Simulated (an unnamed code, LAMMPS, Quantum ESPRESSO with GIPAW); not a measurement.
# From local structure to NMR parameters in Si5Ba3Li6O16

The model is a silicate glass of 30 atoms, Si5Ba3Li6O16, relaxed by DFT.

```csv
atom,surroundings,further,mean bond (Å),bridge angle (°)
Si1,Q2,next 2 Si,1.639,132
Si2,Q3,next 3 Si,1.637,134
Si3,Q1,next 1 Si,1.647,143
Si4,Q1,next 1 Si,1.641,143
Si5,Q1,next 1 Si,1.645,147
```

Q: Estimate the NMR parameters of these atoms (PBEsol; GIPAW shieldings, PAW field gradients).

σ_iso holds no macroscopic shape term. These nuclei have spin ½ and no quadrupolar coupling.

```csv
atom,σ_iso (ppm),span (ppm)
Si1,396.7,108.6
Si2,406.7,73.6
Si3,393.8,88.7
Si4,389.7,64.9
Si5,397.0,74.9
```

The mean 29Si shift (read from the shieldings) falls with the number of bridging anions, by 3 to 10 ppm per bridge from Q1 to Q3, the order on which Qn assignments rest, though with so few atoms angles weigh in as well. A cell this small, quenched at 20 K/ps, samples local units but gives no reliable shares of them. Spin-orbit coupling is missing, which matters for the heavy atoms and their light neighbours. The k mesh (2×2×2, shifted) is coarse and was not converged for this cell.

Simulated data, not a measurement (program: the unnamed code and Quantum ESPRESSO with GIPAW).

Measured cost of this study's runs, whether or not they are used above (PBEsol, Ba3Li6Si5O16, 30 atoms, k-mesh 2×2×2), on shared hosts:

| program | run | cutoff | hardware | wall time |
| --- | --- | --- | --- | --- |
| unnamed code | SCF and fields at the nuclei | 420 eV | 4 threads of Arm Neoverse V1 | 12 s |

Each time is that of one step. Some steps read the files of earlier runs, which need not all be listed here.

[Logs are printed without paths, hosts, clocks, repeated set-up lines and the standing remarks that a program may print on its own settings, such as how far it seeks lower states.]

[Hosts, paths, dates, database ids (printed as entryN), source tags and the programs' standing remarks are cut or masked in the printed files.]

[Where a shifted k mesh is named, it is that of the shielding runs; field gradients and relaxations by the unnamed code can have run on the unshifted mesh.]

[This study's Quantum ESPRESSO runs used a patched development version (8.0dev).]
